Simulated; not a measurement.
# TaN/SiC/TaC: conductance against the thickness of the layer

How fast does the current through TaN/SiC/TaC fall with each added layer? The lower electrode is TaN rock salt(111), the upper one TaC rock salt(111); the barrier is SiC wurtzite(0001) (whole bilayers). In the first transport cell, after relaxation, the nearest pair of electrode and barrier is Ta–C at 2.12 Å, along the normal, at the lower face and C–Si at 1.87 Å, along the normal, at the upper one. All share a net of side 3.108 Å, which strains the lower electrode by -0.6 %, the upper one by -1.9 % and the barrier by +0.6 %, against typed lattice constants near PBE's. The first steps treat the bulk electrodes alone.

Program: an electronic-structure code. Level of theory: PBE DFT, plane waves, PAW files, in the first sound run; inputs show where later runs differ. Results are calculated unless marked as measured.

## Step 1: The starting structure

It takes space group R-3m (No. 166, trigonal). The conventional cell has a = 3.108 Å, b = 3.108 Å, c = 7.686 Å, α = 90.00°, β = 90.00°, γ = 120.00°. Nearest to Ta lie 6 N at 2.20 Å. Nearest to N lie 6 Ta at 2.20 Å. Farther neighbours and most contacts between anions are not listed.

## Step 2: Layer spacing of the electrode, electrode TaN rock salt(111)

The electrode is held to the junction's net and relaxed along the normal; its spacing is used for the ideal lead layers.

File input.yaml:

```yaml
crystal:
  lattice:
    - [3.108, 0.0, 0.0]
    - [-1.554, 2.691606955, 0.0]
    - [0.0, 0.0, 7.6855198837]
  atoms:
    - { symbol: Ta, position: [0.0, 0.0, 0.0] }
    - { symbol: "N", position: [0.3333333333, 0.6666666667, 0.1666666667] }
    - { symbol: Ta, position: [0.6666666667, 0.3333333333, 0.3333333333] }
    - { symbol: "N", position: [0.0, 0.0, 0.5] }
    - { symbol: Ta, position: [0.3333333333, 0.6666666667, 0.6666666667] }
    - { symbol: "N", position: [0.6666666667, 0.3333333333, 0.8333333333] }
kpoints:
  mp_grid: { grid: [12, 12, 4] }
scf:
  occupations: { method: fermi_dirac, width: 0.1 }
  max_iter: 150
hamiltonian:
  xc: pbe
relax:
  f_tol: 0.01
  max_steps: 40
  cell: { fix: [a, b, angles] }
```

Run with:

```
$ dft run input.yaml --threads 4 --pin off --max-ram 12288MiB --backend cpu --events-out ev --progress --plain --runs-dir out
```

Numbers of over 12 decimals in the logs are rounded to 6 here.

The program printed:

```text
Engine: dft, aarch64-unknown-linux-gnu
Pseudopotentials: kind: paw
Pseudopotential: Ta, paw, valence charge 13, recommended cutoff 420 eV (normal), Ta.paw
Pseudopotential: N, paw, valence charge 5, recommended cutoff 420 eV (normal), N.paw
Functional definition: PBE
  parameter kappa = 0.804
  parameter beta = 0.066725
  exchange = pbe_x(kappa = kappa, mu = beta*pi^2/3)
  correlation = pbe_c(beta = beta)
Crystal: 6 atoms, lattice volume = 64.293 Å³
Basis set: ecut = 420 eV, 1249 PW (Γ), exchange–correlation on 48×48×108 points (8 copies of the dense FFT grid, shifted against one another)
Bands: 33, of which v1, the nominal top of the filled ones, is band 27 counted from 1 (26 counted from 0)
Symmetry: 36 space group operations
Space group: R-3m (ITA 166), of the structure as read, at distance tolerance 4.0e-5 Å
k-points: 69 of 576
Non-local potential: Ta, projectors of the file, l = 0: 3, l = 1: 2, l = 2: 2, l = 3: 1
Non-local potential: N, projectors of the file, l = 0: 2, l = 1: 2, l = 2: 1
PAW form: soft (Blöchl's): semilocal exchange-correlation on the pseudo side does not see the compensation charge
PAW one-centre angular grid: Ta, 590 points (default); XC on 64 Gauss nodes
PAW one-centre angular grid: N, 110 points (default); XC on 64 Gauss nodes
Initial density: superposition of atomic densities (neutral atoms: chi_scale 0, normalization atom), corrected by the library's trained network
Initial wavefunctions: pseudopotential atomic-orbital guess
Functional: x = pbe(κ = 0.804, μ = 0.219515), c = pbe(β = 0.066725)
SCF iter   1: F=—  HF=-30953.791422 eV  |F-HF|=—  |Δ(HF+E_count)|=         —  Δρ=1.82e-3  dr2=1.16e-3  ethr=1.77e-3  ⟨swp⟩=5.5  Hψ=20059  notcnv=0  defer=15
automatic band count: the SCF goes on with 39 bands, as 33 were too few: the levels above may hold too much charge
preconditioner: auto → Kerker (q_TF=auto, 2.650 Å⁻¹)  [metal: Δε(μ)=0.062 eV  Ē_g=10.931 eV  σ=0.100 eV  W_gap=0.15  n_scr=24 (ndim 8)  ℏωp=25.4 eV  f_vac=0.000  D(μ)=2.45/eV (n_scr^D=24)]
SCF iter   2: F=—  HF=-30953.791311 eV  |F-HF|=—  |Δ(HF+E_count)|=   1.11e-4  Δρ=9.69e-4  dr2=2.42e-4  ethr=2.14e-6  ⟨swp⟩=2.0  Hψ=5100  notcnv=0  defer=12
SCF iter   3: F=—  HF=-30953.791664 eV  |F-HF|=—  |Δ(HF+E_count)|=   3.53e-4  Δρ=1.80e-4  dr2=1.49e-5  ethr=4.48e-7  ⟨swp⟩=2.0  Hψ=3439  notcnv=0  defer=12
SCF iter   4: F=—  HF=-30953.791705 eV  |F-HF|=—  |Δ(HF+E_count)|=   4.14e-5  Δρ=5.01e-5  dr2=1.04e-6  ethr=2.77e-8  ⟨swp⟩=2.5  Hψ=3559  notcnv=0  defer=12
iter 5 did not close the SCF: its close was put off for the readings that it lacked (scf_convergence_deferred on its scf_iter line)
SCF iter   5: F=-30953.791705 eV  HF=-30953.791705 eV  |F-HF|=7.85e-9  |Δ(HF+E_count)|=   1.26e-7  Δρ=6.06e-6  dr2=1.18e-8  ethr=1.92e-9  ⟨swp⟩=2.8  Hψ=4612  notcnv=0  defer=12
SCF iter   6: F=-30953.791705 eV  HF=-30953.791705 eV  |F-HF|=6.55e-11  |Δ(HF+E_count)|=   9.47e-9  Δρ=1.09e-6  dr2=3.35e-10  ethr=2.18e-11  ⟨swp⟩=2.0  Hψ=7732  notcnv=0
SCF 1 converged in 6 iterations: F = -30953.791705 eV  dr2 = 3.35e-10
  greatest PAW one-centre occupation: 0.999 electrons in one spin orbital (limit 2), on the Ta atom at site 4 (counted from 0), in its partial waves of l = 0
relax step   1: F+E_penalty+E_count = -30953.79170515 eV  Δ(F+E_penalty+E_count) = +0.000e0 eV  max|allowed force component| = 1.937e-26 eV/Å  Δτ_max = 0.0000 Å  P = +1.868 GPa  Ω = 64.293 Å³  fix = [a, b, alpha, beta, gamma]  reactions: a +2.549, b +2.549 GPa  (6 SCF iters, dr2 threshold 1.00e-7 eV, accepted)
Crystal: 6 atoms, lattice volume = 64.395 Å³
Bands: 39, of which v1, the nominal top of the filled ones, is band 27 counted from 1 (26 counted from 0)
Initial density: handed on by an earlier stage of this run
Initial wavefunctions: those handed on with the density
iter 1 solved again at ethr=1.30e-7 eV; its pass at ethr=3.10e-3 eV (dr2=7.00e-5 eV) is discarded
SCF iter   1: F=—  HF=-30953.791467 eV  |F-HF|=—  |Δ(HF+E_count)|=         —  Δρ=3.35e-4  dr2=7.37e-5  ethr=1.30e-7  ⟨swp⟩=2.4  Hψ=10976  notcnv=0
preconditioner: auto → Kerker (q_TF=auto, 2.649 Å⁻¹)  [metal: Δε(μ)=0.055 eV  Ē_g=10.920 eV  σ=0.100 eV  W_gap=0.14  n_scr=24 (ndim 8)  ℏωp=25.3 eV  f_vac=0.000  D(μ)=2.47/eV (n_scr^D=24)]
SCF iter   2: F=—  HF=-30953.791502 eV  |F-HF|=—  |Δ(HF+E_count)|=   3.46e-5  Δρ=1.62e-4  dr2=1.90e-5  ethr=1.30e-7  ⟨swp⟩=1.7  Hψ=2811  notcnv=0
SCF iter   3: F=—  HF=-30953.791495 eV  |F-HF|=—  |Δ(HF+E_count)|=   6.15e-6  Δρ=3.28e-5  dr2=9.05e-7  ethr=3.53e-8  ⟨swp⟩=2.3  Hψ=3314  notcnv=0
iter 4 did not close the SCF: its close was put off for the readings that it lacked (scf_convergence_deferred on its scf_iter line)
SCF iter   4: F=-30953.791495 eV  HF=-30953.791495 eV  |F-HF|=8.21e-9  |Δ(HF+E_count)|=   2.76e-7  Δρ=7.76e-6  dr2=2.34e-8  ethr=1.68e-9  ⟨swp⟩=2.3  Hψ=3695  notcnv=0
iter 5 did not close the SCF: its close was put off for the readings that it lacked (scf_convergence_deferred on its scf_iter line)
SCF iter   5: F=-30953.791495 eV  HF=-30953.791495 eV  |F-HF|=5.09e-11  |Δ(HF+E_count)|=   1.52e-9  Δρ=9.88e-7  dr2=4.25e-10  ethr=4.34e-11  ⟨swp⟩=2.2  Hψ=3666  notcnv=0
SCF iter   6: F=-30953.791495 eV  HF=-30953.791495 eV  |F-HF|=1.09e-11  |Δ(HF+E_count)|=  7.28e-11  Δρ=1.01e-7  dr2=4.90e-12  ethr=1.00e-12  ⟨swp⟩=1.0  Hψ=6739  notcnv=0
SCF 2 converged in 6 iterations: F = -30953.791495 eV  dr2 = 4.90e-12
relax step   2: F+E_penalty+E_count = -30953.79149518 eV  Δ(F+E_penalty+E_count) = +2.100e-4 eV  max|allowed force component| = 1.029e-26 eV/Å  Δτ_max = 0.0000 Å  P = +1.332 GPa  Ω = 64.395 Å³  energy of the carried Pulay correction = -3.174e-4 eV  fix = [a, b, alpha, beta, gamma]  reactions: a +2.081, b +2.081 GPa  (6 SCF iters, dr2 threshold 6.00e-7 eV, accepted)
Crystal: 6 atoms, lattice volume = 64.370 Å³
iter 1 solved again at ethr=7.84e-9 eV; its pass at ethr=3.10e-3 eV (dr2=4.23e-6 eV) is discarded
SCF iter   1: F=—  HF=-30953.791539 eV  |F-HF|=—  |Δ(HF+E_count)|=         —  Δρ=8.27e-5  dr2=4.47e-6  ethr=7.84e-9  ⟨swp⟩=2.4  Hψ=10833  notcnv=0
preconditioner: auto → Kerker (q_TF=auto, 2.650 Å⁻¹)  [metal: Δε(μ)=0.056 eV  Ē_g=10.925 eV  σ=0.100 eV  W_gap=0.14  n_scr=24 (ndim 8)  ℏωp=25.3 eV  f_vac=0.000  D(μ)=2.46/eV (n_scr^D=24)]
SCF iter   2: F=—  HF=-30953.791587 eV  |F-HF|=—  |Δ(HF+E_count)|=   4.87e-5  Δρ=4.01e-5  dr2=1.17e-6  ethr=7.84e-9  ⟨swp⟩=1.7  Hψ=2806  notcnv=0
iter 3 did not close the SCF: its close was put off for the readings that it lacked (scf_convergence_deferred on its scf_iter line)
SCF iter   3: F=-30953.791587 eV  HF=-30953.791587 eV  |F-HF|=2.89e-8  |Δ(HF+E_count)|=   3.78e-7  Δρ=7.97e-6  dr2=5.32e-8  ethr=2.17e-9  ⟨swp⟩=2.4  Hψ=3329  notcnv=0
iter 4 did not close the SCF: its close was put off for the readings that it lacked (scf_convergence_deferred on its scf_iter line)
SCF iter   4: F=-30953.791587 eV  HF=-30953.791587 eV  |F-HF|=5.13e-10  |Δ(HF+E_count)|=   1.60e-8  Δρ=1.90e-6  dr2=1.41e-9  ethr=9.85e-11  ⟨swp⟩=2.3  Hψ=3714  notcnv=0
iter 5 did not close the SCF: its close was put off for the readings that it lacked (scf_convergence_deferred on its scf_iter line)
SCF iter   5: F=-30953.791587 eV  HF=-30953.791587 eV  |F-HF|=1.09e-11  |Δ(HF+E_count)|=  1.20e-10  Δρ=2.50e-7  dr2=2.54e-11  ethr=2.61e-12  ⟨swp⟩=2.2  Hψ=3687  notcnv=0
SCF iter   6: F=-30953.791587 eV  HF=-30953.791587 eV  |F-HF|=7.28e-12  |Δ(HF+E_count)|=  1.09e-11  Δρ=2.50e-8  dr2=2.34e-13  ethr=1.00e-12  ⟨swp⟩=1.0  Hψ=5660  notcnv=0
SCF 3 converged in 6 iterations: F = -30953.791587 eV  dr2 = 2.34e-13
relax step   3: F+E_penalty+E_count = -30953.79158695 eV  Δ(F+E_penalty+E_count) = -9.177e-5 eV  max|allowed force component| = 2.629e-27 eV/Å  Δτ_max = 0.0000 Å  P = +1.464 GPa  Ω = 64.370 Å³  energy of the carried Pulay correction = -2.388e-4 eV  fix = [a, b, alpha, beta, gamma]  reactions: a +2.197, b +2.197 GPa  (6 SCF iters, dr2 threshold 6.93e-8 eV, accepted)
Initial wavefunctions: pseudopotential atomic-orbital guess (no wavefunctions were taken with the density)
iter 1 solved again at ethr=4.36e-8 eV; its pass at ethr=3.10e-3 eV (dr2=2.35e-5 eV) is discarded
SCF iter   1: F=—  HF=-30953.791767 eV  |F-HF|=—  |Δ(HF+E_count)|=         —  Δρ=8.37e-6  dr2=6.34e-9  ethr=4.36e-8  ⟨swp⟩=3.3  Hψ=17634  notcnv=0
SCF iter   2: F=—  HF=-30953.791817 eV  |F-HF|=—  |Δ(HF+E_count)|=   4.95e-5  Δρ=4.06e-6  dr2=1.18e-9  ethr=1.17e-11  ⟨swp⟩=2.8  Hψ=5070  notcnv=0
iter 3 did not close the SCF: its close was put off for the readings that it lacked (scf_convergence_deferred on its scf_iter line)
SCF iter   3: F=-30953.791817 eV  HF=-30953.791817 eV  |F-HF|=1.02e-10  |Δ(HF+E_count)|=   3.75e-9  Δρ=7.54e-7  dr2=5.75e-11  ethr=2.18e-12  ⟨swp⟩=2.0  Hψ=3714  notcnv=0
iter 4 did not close the SCF: its close was put off for the readings that it lacked (scf_convergence_deferred on its scf_iter line)
SCF iter   4: F=-30953.791817 eV  HF=-30953.791817 eV  |F-HF|=1.46e-11  |Δ(HF+E_count)|=  9.82e-11  Δρ=7.96e-8  dr2=1.59e-12  ethr=1.00e-12  ⟨swp⟩=1.0  Hψ=2691  notcnv=0
iter 5 did not close the SCF: its close was put off for the readings that it lacked (scf_convergence_deferred on its scf_iter line)
SCF iter   5: F=-30953.791817 eV  HF=-30953.791817 eV  |F-HF|=1.09e-11  |Δ(HF+E_count)|=  7.28e-12  Δρ=1.10e-8  dr2=3.93e-14  ethr=1.00e-12  ⟨swp⟩=1.0  Hψ=2691  notcnv=0
iter 6 did not close the SCF: its close was put off for the readings that it lacked (scf_convergence_deferred on its scf_iter line)
SCF iter   6: F=-30953.791817 eV  HF=-30953.791817 eV  |F-HF|=7.28e-12  |Δ(HF+E_count)|=    0.00e0  Δρ=1.94e-9  dr2=1.85e-15  ethr=1.00e-12  ⟨swp⟩=1.0  Hψ=2691  notcnv=0
SCF iter   7: F=-30953.791817 eV  HF=-30953.791817 eV  |F-HF|=0.00e0  |Δ(HF+E_count)|=  3.64e-12  Δρ=6.07e-10  dr2=8.63e-17  ethr=1.00e-12  ⟨swp⟩=1.0  Hψ=5658  notcnv=0
SCF 4 converged in 7 iterations: F = -30953.791817 eV  dr2 = 8.63e-17
relax step   4: F+E_penalty+E_count = -30953.79181688 eV  Δ(F+E_penalty+E_count) = -2.299e-4 eV  max|allowed force component| = 7.446e-28 eV/Å  Δτ_max = 0.0000 Å  P = +1.470 GPa  Ω = 64.370 Å³  fix = [a, b, alpha, beta, gamma]  reactions: a +2.200, b +2.200 GPa  stress off target by 1.03e-2 GPa on what of the cell is left free  SCF on the basis re-selected at this cell (its energy is not comparable with the rows above)  (7 SCF iters)
basis re-selected at this cell: Δ(F+E_penalty+E_count) = -2.299e-4 eV, ΔP = +0.006 GPa vs the last step (what re-selecting the basis moved, of the pressure what is left beyond the Pulay correction that the steps carried, after the strain that the cell walked since its last selection, with what the two solves' SCF thresholds leave and, on support functions, any second-order correction that the steps lacked; it is no m [...]
SCF converged after 7 iterations
Free energy (F): -30953.791817 eV
Harris-Foulkes:  -30953.791817 eV  (|F-HF|=0.00e0)
Internal energy: -30953.709867 eV  (E = F + TS)
E sigma→0 (E₀):  -30953.750842 eV
Entropy (-TS):   -0.081950 eV (-13.658 meV/atom)
Fermi energy:    21.481824 eV
--- Per-component energies (eV) ---
  E_band       = -142.707246
  E_kinetic    = 1502.212928
  E_local      = -1767.960725  (includes V_loc(G=0)·N_el)
  E_nonlocal   = 179.648628
  E_hartree    = 594.488292
  E_xc         = -840.154247
  E_vxc        = -847.646300  (∫ρ·V_xc dr)
  E_paw        = -25572.823104  (= ΣΔE_a)
  E_vpaw       = -397.938901  (= ΣTr[D̂ρ^β])
  E_aug_tail   = 0.000539  (compensation charges beyond the density's cutoff)
  E_ewald      = -5049.122178
  E_smearing   = -0.081950  (= −TS)
  E_closure    = 0.000000  (closes the sum)
  Σ components = -30953.791817   (vs F -30953.791817, Δ=0.00e0)
--- Forces (eV/Å), atoms counted from 1 ---
  atom   1  Ta    -0.00000000     0.00000000     0.00000000
  atom   2  N     -0.00000000     0.00000000     0.00000000
  atom   3  Ta     0.00000000     0.00000000     0.00000000
  atom   4  N      0.00000000     0.00000000     0.00000000
  atom   5  Ta     0.00000000     0.00000000     0.00000000
  atom   6  N      0.00000000     0.00000000    -0.00000000
  max |Σ_I F_I| component: 2.67e-28 eV/Å
--- Stress (GPa, compression-positive) ---
        2.200444       0.000000       0.000000
       -0.000000       2.200444      -0.000000
        0.000000      -0.000000       0.010325
  P = ⅓ Tr σ = 1.4704 GPa (14.704 kbar)
--- Relaxed structure (3 steps of the walk, 3 accepted, 1 SCFs on fresh bases) ---
  F+E_penalty+E_count = -30953.79181688 eV   max|allowed force component| = 7.446e-28 eV/Å   (the final SCF, on the basis selected at the relaxed cell)
  cell:  # Å, volume = 64.3700 Å³
    - [3.108000, 0, 0]
    - [-1.554000, 2.691607, 0]
    - [0, 0, 7.694685]
  atoms:
    - { symbol: Ta, position: [0, 0, 0] }
    - { symbol: N, position: [0.333333, 0.666667, 0.166667] }
    - { symbol: Ta, position: [0.666667, 0.333333, 0.333333] }
    - { symbol: N, position: [0, 0, 0.500000] }
    - { symbol: Ta, position: [0.333333, 0.666667, 0.666667] }
    - { symbol: N, position: [0.666667, 0.333333, 0.833333] }
```

Run time: 6.6 s. Hardware: 4 threads of Arm Neoverse V2, shared host; peak memory 0.46 GiB.

Step by step:

```
step  energy less that of the first step (eV)  largest force component (eV/Å)  pressure (GPa)  volume (Å³)
   1                                   0.0000                          0.0000            1.87        64.29
   2                                   0.0002                          0.0000            1.33        64.40
   3                                   0.0001                          0.0000            1.46        64.37
  4*                                  -0.0001                          0.0000            1.47        64.37
```

Relaxation steps marked * repeat the geometry before them on a plane-wave basis chosen anew for their cell, so energy and pressure can jump there.

The run keeps the 36 symmetry operations that it works with, so distortions that break them were not tested.

```
conventional cell, symmetrised  before  after  change
                         a (Å)   3.108  3.108  +0.0 %
                         b (Å)   3.108  3.108  +0.0 %
                         c (Å)   7.686  7.695  +0.1 %
              volume (Å³/atom)   10.72  10.73  +0.1 %
```

The relaxed structure:

```xyz
6
Lattice="3.1080 0.0000 0.0000 -1.5540 2.6916 0.0000 0.0000 0.0000 7.6947" Properties=species:S:1:pos:R:3 pbc="T T T"
Ta    0.0000    0.0000    0.0000
N     0.0000    1.7944    1.2824
Ta    1.5540    0.8972    2.5649
N     0.0000    0.0000    3.8473
Ta    0.0000    1.7944    5.1298
N     1.5540    0.8972    6.4122
```

Numbers from this step:

```
free energy  : -30953.7918 eV
Fermi energy : 21.48 eV
pressure     : 1.470 GPa
```

The cell grew by 0.1 % in volume.

[end of part 1 of 7]

[Logs are printed without paths, hosts, clocks, repeated set-up lines and the standing remarks that a program may print on its own settings, such as how far it seeks lower states.]

[Hosts, paths, dates, database ids (printed as entryN), source tags and the programs' standing remarks are cut or masked in the printed files.]
